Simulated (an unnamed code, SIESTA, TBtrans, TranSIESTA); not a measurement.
# two Fe(100) faces with their outer planes 3.3 Å apart: electron transport

Which level of theory is enough for the transmission of two Fe(100) faces with their outer planes 3.3 Å apart? The current runs along the third cell vector; the first and last atoms are layers of the leads.

Main program and level: SIESTA 5.4.2, TranSIESTA 5.4.2, TBtrans 5.4.2 and the unnamed code; PBE, numerical atomic orbitals (DZP), PseudoDojo norm-conserving files converted to PSML; other levels are named step by step, in the first sound run; inputs show where later runs differ.

**1. Starting point**

The cell holds 16 atoms: 16 Fe. Cell: a = 2.830 Å, b = 2.830 Å, c = 24.525 Å, α = 90.0°, β = 90.0°, γ = 90.0°. Regions: left electrode layer, 6 atoms (6 Fe); scattering region, 4 atoms (4 Fe); right electrode layer, 6 atoms (6 Fe). The structure's axis is c.

As a file:

```cif
data_structure
_symmetry_space_group_name_H-M 'P 1'
_symmetry_Int_Tables_number 1
_cell_length_a 2.8300
_cell_length_b 2.8300
_cell_length_c 24.5250
_cell_angle_alpha 90.000
_cell_angle_beta 90.000
_cell_angle_gamma 90.000
_cell_volume 196.42
loop_
_atom_site_label
_atom_site_type_symbol
_atom_site_fract_x
_atom_site_fract_y
_atom_site_fract_z
_atom_site_occupancy
Fe1 Fe 0.00000 0.00000 0.02885 1
Fe2 Fe 0.50000 0.50000 0.08654 1
Fe3 Fe 0.00000 0.00000 0.14424 1
Fe4 Fe 0.50000 0.50000 0.20194 1
Fe5 Fe 0.00000 0.00000 0.25963 1
Fe6 Fe 0.50000 0.50000 0.31733 1
Fe7 Fe 0.00000 0.00000 0.37503 1
Fe8 Fe 0.50000 0.50000 0.43272 1
Fe9 Fe 0.00000 0.00000 0.56728 1
Fe10 Fe 0.50000 0.50000 0.62497 1
Fe11 Fe 0.00000 0.00000 0.68267 1
Fe12 Fe 0.50000 0.50000 0.74037 1
Fe13 Fe 0.00000 0.00000 0.79806 1
Fe14 Fe 0.50000 0.50000 0.85576 1
Fe15 Fe 0.00000 0.00000 0.91346 1
Fe16 Fe 0.50000 0.50000 0.97115 1
```

**2. Bulk run of the lead**

The half-infinite leads enter through self-energies, which come from the Hamiltonian of one bulk principal layer. This run also gives the lead's Fermi level, to which the junction is matched.

The input, ELEC.fdf:

```
SystemLabel ELEC
NumberOfAtoms 6
NumberOfSpecies 1
%block ChemicalSpeciesLabel
  1 26 Fe
%endblock ChemicalSpeciesLabel
LatticeConstant 1.0 Ang
%block LatticeVectors
  2.830000 0.000000 0.000000
  0.000000 2.830000 0.000000
  0.000000 0.000000 8.490000
%endblock LatticeVectors
AtomicCoordinatesFormat Ang
%block AtomicCoordinatesAndAtomicSpecies
  0.000000 0.000000 0.707500 1
  1.415000 1.415000 2.122500 1
  0.000000 0.000000 3.537500 1
  1.415000 1.415000 4.952500 1
  0.000000 0.000000 6.367500 1
  1.415000 1.415000 7.782500 1
%endblock AtomicCoordinatesAndAtomicSpecies
%block DM.InitSpin
  1 2.50
  2 2.50
  3 2.50
  4 2.50
  5 2.50
  6 2.50
%endblock DM.InitSpin
XC.Functional GGA
XC.Authors PBE
PAO.BasisSize DZP
PAO.EnergyShift 0.01 Ry
PAO.SplitNorm 0.15
Mesh.Cutoff 300 Ry
ElectronicTemperature 300 K
Spin polarized
MaxSCFIterations 200
SCF.MustConverge true
SCF.DM.Tolerance 0.0001
SCF.H.Tolerance 0.001 eV
SCF.Mixer.Method Pulay
SCF.Mixer.Weight 0.05
SCF.Mixer.History 10
WriteMullikenPop 1
%block kgrid.MonkhorstPack
  10 0 0 0.0
  0 10 0 0.0
  0 0 12 0.0
%endblock kgrid.MonkhorstPack
Diag.ParallelOverK true
TS.HS.Save true
TS.DE.Save true
```

The run is started by

```sh
$ OMP_NUM_THREADS=1 mpirun -n 4 siesta ELEC.fdf > dzp.lead.out
```

What it wrote:

```text
[set-up: chosen lines alone; mixer, timer, moment and ruler lines and repeats of a warning are left out throughout]
                           *  WELCOME TO SIESTA  *
reinit: Reading from file ELEC.fdf
reinit: System Label: ELEC
Semicore shell(s) with  8 electrons included in the valence for Fe
%block PAO.Basis                 # Define Basis set
# WARNING: This information might be incomplete!
Fe                    5                    # Species label, number of l-shells
 n=3   0   1                         # n, l, Nzeta
   2.379
   1.000
 n=4   0   2                         # n, l, Nzeta
   6.575      4.796
   1.000      1.000
 n=3   1   1                         # n, l, Nzeta
   2.635
   1.000
 n=4   1   1                         # n, l, Nzeta
   6.575
   1.000
 n=3   2   2                         # n, l, Nzeta
   4.098      2.575
   1.000      1.000
%endblock PAO.Basis
siesta: System type = bulk
initatomlists: Number of atoms, orbitals, and projectors:      6   114   108
redata: Spin configuration                          = collinear
redata: Mesh Cutoff                                 =   300.0000 Ry
redata: Max. number of SCF Iter                     =      200
Total number of electrons:    96.000000
siesta: k-grid: Number of k-points = 660
Attempting to read DM from file... Failed...
InitMesh: MESH = 30 x 30 x 90 = 81000
InitMesh: Mesh cutoff (required, used) =   300.000   310.579 Ry
[...]
iscf     Eharris(eV)        E_KS(eV)     FreeEng(eV)     dDmax    Ef(eV) dHmax(eV)
   scf:    1   -20381.368298   -20440.048893   -20440.059982  0.475369 -2.209516 11.373366
   scf:    2   -20449.030951   -20444.652220   -20444.663832  0.043651 -2.574338  9.788418
   scf:    3   -20460.742463   -20457.815958   -20457.829180  0.236741 -4.831752  0.725207
   scf:    4   -20457.658562   -20457.832666   -20457.846517  0.024425 -4.557237  0.845384
   scf:    5   -20458.079377   -20457.949096   -20457.963092  0.040020 -4.646375  0.310153
   scf:    6   -20457.978146   -20457.968395   -20457.982692  0.007377 -4.706254  0.057477
   scf:    7   -20457.971244   -20457.969821   -20457.984120  0.006964 -4.715805  0.030368
   scf:    8   -20457.968798   -20457.969661   -20457.984009  0.001794 -4.732223  0.047892
   scf:    9   -20457.970149   -20457.970004   -20457.984333  0.000801 -4.723093  0.004284
   scf:   10   -20457.970005   -20457.970004   -20457.984333  0.000054 -4.722982  0.003923
   scf:   11   -20457.969986   -20457.969996   -20457.984327  0.000164 -4.723678  0.007898
   scf:   12   -20457.970039   -20457.970021   -20457.984336  0.000212 -4.721644  0.001586
   scf:   13   -20457.970009   -20457.970016   -20457.984332  0.000209 -4.723428  0.004459
   scf:   14   -20457.970027   -20457.970022   -20457.984336  0.000182 -4.722310  0.000345
   scf:   15   -20457.970022   -20457.970022   -20457.984336  0.000004 -4.722329  0.000366
SCF Convergence by DM+H criterion
max |DM_out - DM_in|         :     0.0000037469
max |H_out - H_in|      (eV) :     0.0003657906
SCF cycle converged after 15 iterations
[...]
siesta: E_KS(eV) =           -20457.9700
[...]
Max    0.000000    constrained
[...]
siesta: Final energy (eV):
siesta:  Band Struct. =   -3498.850355
siesta:       Kinetic =    9405.909845
siesta:       Hartree =    4999.232672
siesta:         Edftu =       0.000000
siesta:       Eso     =       0.000000
siesta:    Ext. field =       0.000000
siesta:         Exch. =   -2746.903527
siesta:         Corr. =    -157.600973
siesta:     Bulk bias =       0.000000
siesta:   Exch.-corr. =   -2904.504501
siesta:  Ion-electron =  -19987.066088
siesta:       Ion-ion =  -11971.541950
siesta:       Ekinion =       0.000000
siesta: D3 dispersion =       0.000000
siesta:         Total =  -20457.970022
siesta:         Fermi =      -4.722329
[...]
WARNING: BASIS_ENTHALPY and BASIS_HARRIS_ENTHALPY files are deprecated. They will be removed in future releases.
[...]
Mulliken Atomic Populations:
Atom #   charge [q] valence [e]      Sz [e]  Species
     1     0.000000   16.000000    2.231032  Fe
     2    -0.000000   16.000000    2.231032  Fe
     3     0.000000   16.000000    2.231032  Fe
     4    -0.000000   16.000000    2.231032  Fe
     5     0.000000   16.000000    2.231032  Fe
     6    -0.000000   16.000000    2.231032  Fe
-------------------------------------------
 Total     0.000000               13.386195
[...]
Job completed
Job completed
```

Run time: 70 s. Hardware: 4 MPI ranks of Arm Neoverse V1, shared host; peak memory 0.72 GiB.

This step gave:

* free energy: -20457.9843 eV
* Fermi energy: -4.722 eV
* orbitals: 114
* largest coupling past the next principal layer: 0 eV

SIESTA lists orbital radii in bohr. The longest on the lead's atoms, 6.58 bohr, is 3.48 Å, so two such orbitals overlap up to 6.96 Å; the nearest atoms of layers two apart are 10.11 Å apart. The projectors of the pseudopotentials let the Hamiltonian reach a little farther than the overlap.

The open system couples each principal layer to its neighbours alone. The stored Hamiltonian has no element past the next layer.

**3. Self-consistent junction, 0 V, case PBE, DZP**

This step: PBE, numerical atomic orbitals (DZP), PseudoDojo norm-conserving files converted to PSML; open system by non-equilibrium Green functions (TranSIESTA 5.4.2).

The scattering region is made self-consistent with the leads attached; the density comes from a contour in the complex plane, and the charge is free to flow in or out.

The input, DEV.fdf:

```
SystemLabel DEV
NumberOfAtoms 16
NumberOfSpecies 1
%block ChemicalSpeciesLabel
  1 26 Fe
%endblock ChemicalSpeciesLabel
LatticeConstant 1.0 Ang
%block LatticeVectors
  2.830000 0.000000 0.000000
  0.000000 2.830000 0.000000
  0.000000 0.000000 24.525000
%endblock LatticeVectors
AtomicCoordinatesFormat Ang
%block AtomicCoordinatesAndAtomicSpecies
  0.000000 0.000000 0.707500 1
  1.415000 1.415000 2.122500 1
  0.000000 0.000000 3.537500 1
  1.415000 1.415000 4.952500 1
  0.000000 0.000000 6.367500 1
  1.415000 1.415000 7.782500 1
  0.000000 0.000000 9.197500 1
  1.415000 1.415000 10.612500 1
  0.000000 0.000000 13.912500 1
  1.415000 1.415000 15.327500 1
  0.000000 0.000000 16.742500 1
  1.415000 1.415000 18.157500 1
  0.000000 0.000000 19.572500 1
  1.415000 1.415000 20.987500 1
  0.000000 0.000000 22.402500 1
  1.415000 1.415000 23.817500 1
%endblock AtomicCoordinatesAndAtomicSpecies
%block DM.InitSpin
  1 2.50
  2 2.50
  3 2.50
  4 2.50
  5 2.50
  6 2.50
  7 2.50
  8 2.50
  9 2.50
  10 2.50
  11 2.50
  12 2.50
  13 2.50
  14 2.50
  15 2.50
  16 2.50
%endblock DM.InitSpin
XC.Functional GGA
XC.Authors PBE
PAO.BasisSize DZP
PAO.EnergyShift 0.01 Ry
PAO.SplitNorm 0.15
Mesh.Cutoff 300 Ry
ElectronicTemperature 300 K
Spin polarized
MaxSCFIterations 200
SCF.MustConverge true
SCF.DM.Tolerance 0.002
SCF.H.Tolerance 0.03 eV
TS.SCF.DM.Tolerance 0.0001
TS.SCF.H.Tolerance 2.205e-04 Ry
SCF.Mixer.Method Pulay
SCF.Mixer.Weight 0.05
SCF.Mixer.History 10
WriteMullikenPop 1
%block kgrid.MonkhorstPack
  10 0 0 0.0
  0 10 0 0.0
  0 0 2 0.0
%endblock kgrid.MonkhorstPack
%block TS.Elecs
  Left
  Right
%endblock TS.Elecs
%block TS.Elec.Left
  HS ELEC.TSHS
  DM-init bulk
  chemical-potential Left
  semi-inf-direction -A3
  electrode-position 1
  bulk true
  Eta 0.0001 eV
  Out-of-core true
  tbt.Out-of-core false
%endblock TS.Elec.Left
%block TS.Elec.Right
  HS ELEC.TSHS
  DM-init bulk
  chemical-potential Right
  semi-inf-direction +A3
  electrode-position end -1
  bulk true
  Eta 0.0001 eV
  Out-of-core true
  tbt.Out-of-core false
%endblock TS.Elec.Right
%block TS.ChemPots
  Left
  Right
%endblock TS.ChemPots
%block TS.ChemPot.Left
  mu V/2
  contour.eq
    begin
      C-Left
      T-Left
    end
%endblock TS.ChemPot.Left
%block TS.Contour.C-Left
  part circle
  from -110.0 eV + V/2 to -10 kT + V/2
  points 40
  method g-legendre
%endblock TS.Contour.C-Left
%block TS.Contour.T-Left
  part tail
  from prev to inf
  points 10
  method g-fermi
%endblock TS.Contour.T-Left
%block TS.ChemPot.Right
  mu -V/2
  contour.eq
    begin
      C-Right
      T-Right
    end
%endblock TS.ChemPot.Right
%block TS.Contour.C-Right
  part circle
  from -110.0 eV - V/2 to -10 kT - V/2
  points 40
  method g-legendre
%endblock TS.Contour.C-Right
%block TS.Contour.T-Right
  part tail
  from prev to inf
  points 10
  method g-fermi
%endblock TS.Contour.T-Right
TS.Elecs.Neglect.Principal true
TS.Contours.Eq.Pole 2.5 eV
%block TS.Contours.nEq
  neq
%endblock TS.Contours.nEq
%block TS.Contour.nEq.neq
  part line
  from -|V|/2 - 5 kT to |V|/2 + 5 kT
  delta 0.02 eV
  method mid-rule
%endblock TS.Contour.nEq.neq
Diag.ParallelOverK true
SaveElectrostaticPotential true
DM.UseSaveDM true
SolutionMethod transiesta
TS.Voltage 0 eV
TS.SCF.dQ.Converge false
TS.Contours.nEq.Eta 0.005 eV
```

The run is started by

```sh
$ OMP_NUM_THREADS=1 mpirun -n 4 siesta DEV.fdf > dzp.scf0.out
```

What it wrote:

```text
[set-up: chosen lines alone; mixer, timer, moment and ruler lines and repeats of a warning are left out throughout]
                           *  WELCOME TO SIESTA  *
reinit: Reading from file DEV.fdf
reinit: System Label: DEV
Semicore shell(s) with  8 electrons included in the valence for Fe
# WARNING: This information might be incomplete!
siesta: System type = bulk
initatomlists: Number of atoms, orbitals, and projectors:     16   304   288
redata: Spin configuration                          = collinear
redata: Mesh Cutoff                                 =   300.0000 Ry
redata: Max. number of SCF Iter                     =      200
Total number of electrons:   256.000000
siesta: k-grid: Number of k-points = 116
Electrode: Left has very few k-points in the semi-infinite direction, at least 20 is recommended.
ts: Voltage                                         =    0.0000 Volts
ts: Electronic temperature                          =  300.000000 K
ts: Solution method                                 =    BTD
ts:           >> Electrodes <<
ts: >> Left
ts:   Semi-infinite direction for electrode         = negative wrt. E3
ts:   Chemical shift                                =    0.000000 eV
ts:   Electronic temperature                        =  300.000000 K
ts:   Bulk H, S in electrode region                 =    T
ts: >> Right
ts:   Semi-infinite direction for electrode         = positive wrt. E3
ts:   Chemical shift                                =    0.000000 eV
ts:   Electronic temperature                        =  300.000000 K
ts:   Bulk H, S in electrode region                 =    T
ts:            >> Residual contour <<
ts:    Number of poles                              =   16
ts:          >> Equilibrium contour <<
 Left principal cell is perfect!
 Right principal cell is perfect!
Attempting to read DM, EDM from TSDE file... Failed...
Attempting to read DM from file... Failed...
transiesta: Initialization run using siesta
InitMesh: MESH = 30 x 30 x 256 = 230400
InitMesh: Mesh cutoff (required, used) =   300.000   301.137 Ry
[...]
iscf     Eharris(eV)        E_KS(eV)     FreeEng(eV)     dDmax    Ef(eV) dHmax(eV)
   scf:    1   -54332.606599   -54495.785985   -54495.825405  0.519938 -2.161906 51.035672
   scf:    2   -51782.519399   -53647.401378   -53647.447021  0.486076 -3.249896420.970823
   scf:    3   -54294.109508   -54503.290034   -54503.329511  0.442427 -2.435230 58.639108
   scf:    4   -54468.852245   -54489.337370   -54489.376251  0.065853 -2.496074 90.456576
   scf:    5   -54564.379462   -54535.349568   -54535.386118  0.167145 -3.571632 44.491799
   scf:    6   -54553.347852   -54548.460363   -54548.504221  0.122587 -4.740526 21.444191
   scf:    7   -54552.499893   -54551.478132   -54551.520944  0.016111 -4.858909  5.164435
   scf:    8   -54550.085016   -54551.397354   -54551.439459  0.042491 -5.009122  9.845768
   scf:    9   -54551.097116   -54551.758567   -54551.798097  0.024569 -4.913945  5.806529
   scf:   10   -54551.716668   -54551.759232   -54551.798674  0.003340 -4.906923  7.221233
   scf:   11   -54551.341855   -54551.612669   -54551.652083  0.006723 -4.897915  8.638460
   scf:   12   -54551.895366   -54551.772091   -54551.811763  0.005131 -4.917402  5.760979
[... 161 further cycles ...]
ts-scf:  150   -71078.289657   -71078.289066   -71078.289066  0.000045 -4.966918  0.006114
ts-q:         D        E1        C1        E2        C2         dQ    Qup-Qdn
ts-q:    63.491    95.279     0.613    95.279     0.614 -0.272E-02  0.381E+02
ts-scf:  151   -71078.287551   -71078.288315   -71078.288315  0.000057 -4.966918  0.007125
ts-q:    63.492    95.279     0.612    95.279     0.614 -0.272E-02  0.381E+02
ts-scf:  152   -71078.277757   -71078.283036   -71078.283036  0.000524 -4.966918  0.007009
ts-q:    63.491    95.279     0.613    95.279     0.614 -0.273E-02  0.381E+02
ts-scf:  153   -71078.287370   -71078.285205   -71078.285205  0.000193 -4.966918  0.007258
ts-q:    63.491    95.279     0.613    95.279     0.614 -0.277E-02  0.381E+02
ts-scf:  154   -71078.281234   -71078.283230   -71078.283230  0.000167 -4.966918  0.007784
ts-q:    63.490    95.279     0.613    95.279     0.615 -0.275E-02  0.380E+02
ts-scf:  155   -71078.299507   -71078.291363   -71078.291363  0.000758 -4.966918  0.007429
ts-q:    63.491    95.279     0.613    95.279     0.614 -0.274E-02  0.381E+02
ts-scf:  156   -71078.283107   -71078.287234   -71078.287234  0.000528 -4.966918  0.007281
ts-q:    63.491    95.279     0.613    95.279     0.614 -0.272E-02  0.381E+02
ts-scf:  157   -71078.288277   -71078.287749   -71078.287749  0.000084 -4.966918  0.006548
ts-q:    63.490    95.279     0.613    95.279     0.614 -0.274E-02  0.381E+02
ts-scf:  158   -71078.291800   -71078.289779   -71078.289779  0.000243 -4.966918  0.006953
ts-q:    63.492    95.279     0.612    95.279     0.614 -0.264E-02  0.381E+02
ts-scf:  159   -71078.279400   -71078.284566   -71078.284566  0.000774 -4.966918  0.004751
ts-q:    63.493    95.279     0.612    95.279     0.613 -0.260E-02  0.381E+02
ts-scf:  160   -71078.264410   -71078.274480   -71078.274480  0.001001 -4.966918  0.003580
ts-q:    63.493    95.279     0.612    95.279     0.613 -0.256E-02  0.381E+02
ts-scf:  161   -71078.277046   -71078.275752   -71078.275752  0.000078 -4.966918  0.002289
SCF Convergence by DM+H criterion
max |DM_out - DM_in|         :     0.0000781812
max |H_out - H_in|      (eV) :     0.0022890771
     Q(TS) - Q(dev)          :    -0.0025589114
SCF cycle converged after 161 iterations
[...]
siesta: E_KS(eV) =           -54552.2623
[...]
Max    0.592985    constrained
[...]
Max    0.362776    constrained
[...]
transiesta: Charge distribution, target =    256.00000
Total charge                  [Q]  :    147.02548    108.97196    255.99744
Device                        [D]  :     37.42772     26.06568
Left                          [E1] :    54.38576     40.89359
Left                 / device [C1] :     0.25851      0.35307
Right                         [E2] :    54.38576     40.89359
Right                / device [C2] :     0.26039      0.35272
Other                         [O]  :      0.30733      0.41332
Excess charge                [dQ]  : -2.55891E-03
[...]
siesta: Final energy (eV):
siesta:  Band Struct. =   -9409.852142
siesta:       Kinetic =   25093.096578
siesta:       Hartree =   22304.247122
siesta:         Edftu =       0.000000
siesta:       Eso     =       0.000000
siesta:    Ext. field =       0.000000
siesta:         Exch. =   -7325.452909
siesta:         Corr. =    -418.749720
siesta:     Bulk bias =       0.000000
siesta:   Exch.-corr. =   -7744.202629
siesta:  Ion-electron =  -71336.708469
siesta:       Ion-ion =  -22868.694930
siesta:       Ekinion =       0.000000
siesta: D3 dispersion =       0.000000
siesta:         Total =  -54552.262328
ts:         E-dN  =       0.000000
ts:     Band Stru =   -2365.270650
ts:       Kinetic =    6289.592797
ts:      Ion-elec =  -69059.218113
ts:         Total =  -71078.275752
siesta:         Fermi =      -4.966918
siesta: Atomic forces (eV/Ang):
siesta:      1    0.000000   -0.000000   -0.027056
siesta:      2    0.000000    0.000000   -0.007841
siesta:      3   -0.000000   -0.000000   -0.021613
siesta:      4    0.000000   -0.000000    0.017939
siesta:      5    0.000000    0.000000   -0.137240
siesta:      6    0.000000   -0.000000    0.590367
siesta:      7   -0.000000   -0.000000   -0.362380
siesta:      8    0.000000   -0.000000    0.327070
siesta:      9    0.000000   -0.000000   -0.324166
siesta:     10   -0.000000   -0.000000    0.362776
siesta:     11    0.000000   -0.000000   -0.592985
siesta:     12   -0.000000    0.000000    0.137502
siesta:     13    0.000000   -0.000000   -0.018649
siesta:     14   -0.000000   -0.000000    0.021372
siesta:     15   -0.000000    0.000000    0.007843
siesta:     16    0.000000    0.000000    0.027058
siesta: ----------------------------------------
siesta:    Tot    0.000000   -0.000000   -0.000002
[...]
WARNING: BASIS_ENTHALPY and BASIS_HARRIS_ENTHALPY files are deprecated. They will be removed in future releases.
[...]
Mulliken Atomic Populations:
Atom #   charge [q] valence [e]      Sz [e]  Species
     1     0.000000   16.000000    2.231032  Fe
     2    -0.000000   16.000000    2.231032  Fe
     3     0.000053   15.999947    2.231006  Fe
     4    -0.000410   16.000410    2.233106  Fe
     5    -0.008302   16.008302    2.218456  Fe
     6     0.063190   15.936810    2.247272  Fe
     7    -0.326283   16.326283    2.540428  Fe
     8     0.273023   15.726977    3.093581  Fe
     9     0.273103   15.726897    3.093540  Fe
    10    -0.325588   16.325588    2.541038  Fe
    11     0.062335   15.937665    2.247756  Fe
    12    -0.008200   16.008200    2.219098  Fe
    13    -0.000415   16.000415    2.233096  Fe
    14     0.000053   15.999947    2.231006  Fe
    15     0.000000   16.000000    2.231032  Fe
    16    -0.000000   16.000000    2.231032  Fe
-------------------------------------------
 Total     0.002559               38.053514
[...]
Job completed
Job completed
```

Run time: 42 min. Hardware: 4 MPI ranks; peak memory 0.92 GiB.

This step gave:

```yaml
orbitals: 304
excess_charge_of_the_open_region: -0.00256 e
```

Mulliken moment by atom:

```csv
atom,Mulliken moment (μB)
Fe1,2.23
Fe2,2.23
Fe3,2.23
Fe4,2.23
Fe5,2.22
Fe6,2.25
Fe7,2.54
Fe8,3.09
Fe9,3.09
Fe10,2.54
Fe11,2.25
Fe12,2.22
Fe13,2.23
Fe14,2.23
Fe15,2.23
Fe16,2.23
```

The open region is not held to a fixed charge; it ends 0.0026 electron under neutrality, which is small.

[end of part 1 of 4]

[Logs are printed without paths, hosts, clocks, repeated set-up lines and the standing remarks that a program may print on its own settings, such as how far it seeks lower states.]

[Hosts, paths, dates, database ids (printed as entryN), source tags and the programs' standing remarks are cut or masked in the printed files.]

[The hand estimate by Mott's formula is printed only where it lies within 25 % of the full integral.]
